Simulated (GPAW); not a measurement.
# Ti2CO2 MXene monolayer: dipole along the normal against field, fitted and tested on a withheld row

System: Ti2CO2 MXene monolayer, 2 O, 2 Ti and 1 C in the cell. Cell as run: a = 3.011, b = 3.011, c = 20.465 Å, angles 90.0, 90.0, 120.0°, 5 atoms. From the study “Screening of a field by Ti2CO2 MXene monolayer”.

Method: GPAW, PAW setups; layer in a repeated cell with vacuum, relaxation of atoms and in-plane cell; induced dipole against applied field (GPAW 26.7.0). Settings shared by all rows: cutoff 500 eV. The runs had no spin polarisation, so a magnetic state, which thin layers of d-metal atoms can have, wasn't tested. The layer's cell and atoms come from the relaxation; spin-orbit coupling and temperature are left out.

Results; the value marked ? is withheld:

```csv
field (V/Å),dipole along the normal (e·Å)
-0.2,-0.0474
-0.1,-0.0237
-0.05,-0.0118
0,0.0001
0.05,0.0118
0.1,?
0.2,0.0474
0.3,0.0711
```

Q: Fit the rows given and predict the dipole along the normal at field = 0.1 V/Å.

**Law.** In a weak field the induced dipole is proportional to the field, so the points should lie on a straight line whose intercept is the permanent dipole. In symbols, p = c0 + c1 F, with dipole along the normal in e·Å.

**Fit.** Least squares on 7 rows: the means are 0.0285714 for F and 0.00678571 for the value; the sums about the means are Sxx = 0.179286 and Sxy = 0.0424829. So c1 = Sxy/Sxx = 0.236956 and c0 = 0.00678571 − c1 × 0.0285714 = 1.5538e-5.

```csv
field (V/Å),computed,fit,computed − fit
-0.2,-0.0474,-0.04738,-0.00002
-0.1,-0.0237,-0.02368,-0.00002
-0.05,-0.0118,-0.01183,0.00003
0,0.0001,0.00002,0.00008
0.05,0.0118,0.01186,-0.00006
0.2,0.0474,0.04741,-0.00001
0.3,0.0711,0.07110,0.00000
```

The slope, 0.237 e Å²/V, is the response of the cell; times 14.40 eV Å it is a polarisability volume α of 3.41 Å³. Over the cell's area of 7.853 Å², 4πα/A = 5.46 Å, which in a slab model is d (1 − 1/ε).

**Prediction.** At field = 0.1 V/Å the law predicts 0.02371 e·Å. The computed value is 0.0237 e·Å, within one unit of its last digit of the prediction. The row lies between fitted rows, so this is an interpolation. The miss is of the size of the rounding of the printed values.

Wall times in the study that this comes from, which may hold more runs than are used here (GPAW, whole script, PBE, Ti2CO2, 5 atoms, k-mesh 12×12, cutoff 500 eV): 8 runs, 36 s to 1.8 min each, on 1 thread of Intel Xeon Platinum 8488C (Sapphire Rapids), shared host.

[Logs are printed without paths, hosts, clocks, repeated set-up lines and the standing remarks that a program may print on its own settings, such as how far it seeks lower states.]

[Hosts, paths, dates, database ids (printed as entryN), source tags and the programs' standing remarks are cut or masked in the printed files.]
